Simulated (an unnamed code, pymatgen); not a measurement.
**What does Mn6CdFe look like in a diffractometer?**

```cif
data_sample
_cell_length_a 4.34296
_cell_length_b 5.27491
_cell_length_c 9.20611
_cell_angle_alpha 90.0000
_cell_angle_beta 90.0000
_cell_angle_gamma 90.0000
_space_group_name_H-M_alt 'Amm2'
_space_group_IT_number 38
loop_
_space_group_symop_operation_xyz
  'x,y,z'
  '-x,-y,z'
  '-x,y,z'
  'x,-y,z'
  'x,y+1/2,z+1/2'
  '-x,-y+1/2,z+1/2'
  '-x,y+1/2,z+1/2'
  'x,-y+1/2,z+1/2'
loop_
_atom_site_label
_atom_site_type_symbol
_atom_site_fract_x
_atom_site_fract_y
_atom_site_fract_z
_atom_site_occupancy
  Cd1 Cd 0.000000 0.500000 0.33905 1
  Fe1 Fe 0.500000 0.500000 0.15549 1
  Mn1 Mn 0.500000 0.000000 0.15629 1
  Mn2 Mn 0.500000 0.76623 0.41213 1
  Mn3 Mn 0.000000 0.000000 0.34852 1
  Mn4 Mn 0.000000 0.25057 0.09340 1
```

The structure is made up (other elements in a known structure type) and was relaxed with DFT (PBE) in that symmetry; it need not be stable.

Q: Which lines appear with Cu Kα1 X-rays, λ = 1.54056 Å between 10° and 45°, and how strong are they (lines of intensity 0.1 or more; isotropic B of 0.38 Å² (Cd), 0.54 Å² (Fe) and 0.62 Å² (Mn))?

| 2θ (°) | d (Å) | I | hkl |
| --- | --- | --- | --- |
| 19.267 | 4.6031 | 2.7 | 002 |
| 19.378 | 4.5768 | 5.5 | 011 |
| 20.432 | 4.3430 | 3.0 | 100 |
| 28.227 | 3.1589 | 4.0 | 102 |
| 28.305 | 3.1504 | 8.2 | 111 |
| 33.764 | 2.6525 | 1.9 | 013 |
| 33.962 | 2.6375 | 1.1 | 020 |
| 39.106 | 2.3015 | 20.9 | 004 |
| 39.340 | 2.2884 | 15.7 | 022 |
| 39.787 | 2.2637 | 3.0 | 113 |
| 39.960 | 2.2543 | 1.0 | 120 |
| 41.553 | 2.1715 | 38.1 | 200 |
| 44.516 | 2.0336 | 33.7 | 104 |
| 44.725 | 2.0246 | 100.0 | 122 |

The strongest lines are 122 at 44.73°, 200 at 41.55° and 104 at 44.52°. These are simulated lines (pymatgen; kinematic powder X-ray diffraction, neutral independent atoms without anomalous dispersion, Lorentz-polarisation factor of an unpolarised beam without monochromator).

Intensity goes as |F|² × multiplicity × Lorentz-polarisation factor, with F = Σ f exp(−B s²) × Σ exp 2πi(hx + ky + lz) over the elements, s = sin θ/λ (f in electrons):

| hkl | s (Å⁻¹) | Cd: f·T × phase sum | Fe: f·T × phase sum | Mn: f·T × phase sum | abs F | m | LP | I |
| --- | --- | --- | --- | --- | --- | --- | --- | --- |
| 122 | 0.247 | 35.35 × (-0.87-1.80i) | 17.84 × (0.75-1.85i) | 16.79 × (0.33-10.92i) | 280.4 | 8 | 11.2 | 100.0 |
| 104 | 0.246 | 35.42 × (-1.24+1.57i) | 17.88 × (1.44+1.39i) | 16.83 × (-0.58+8.72i) | 228.9 | 4 | 11.4 | 33.7 |
| 113 | 0.221 | 37.02 × (-1.99-0.22i) | 18.83 × (-1.96+0.42i) | 17.77 × (3.85-0.24i) | 42.3 | 8 | 14.6 | 3.0 |

For 122, |F| is 91 % of what all atoms in phase would give; for 113 it is 13 %.

Wall times of the underlying runs (Mn6CdFe), all on 4 threads of Arm Neoverse V2, shared host:

| program | run | level | atoms | k-mesh | cutoff | wall time |
| --- | --- | --- | --- | --- | --- | --- |
| pymatgen | X-ray powder pattern | – | – | – | – | 1.2 s |
| unnamed code | cell relaxation | PBE, spin-polarised | 8 | 7×6×6 | 420 eV | 10 min |

[Logs are printed without paths, hosts, clocks, repeated set-up lines and the standing remarks that a program may print on its own settings, such as how far it seeks lower states.]

[A formula made up here can match a known compound.]
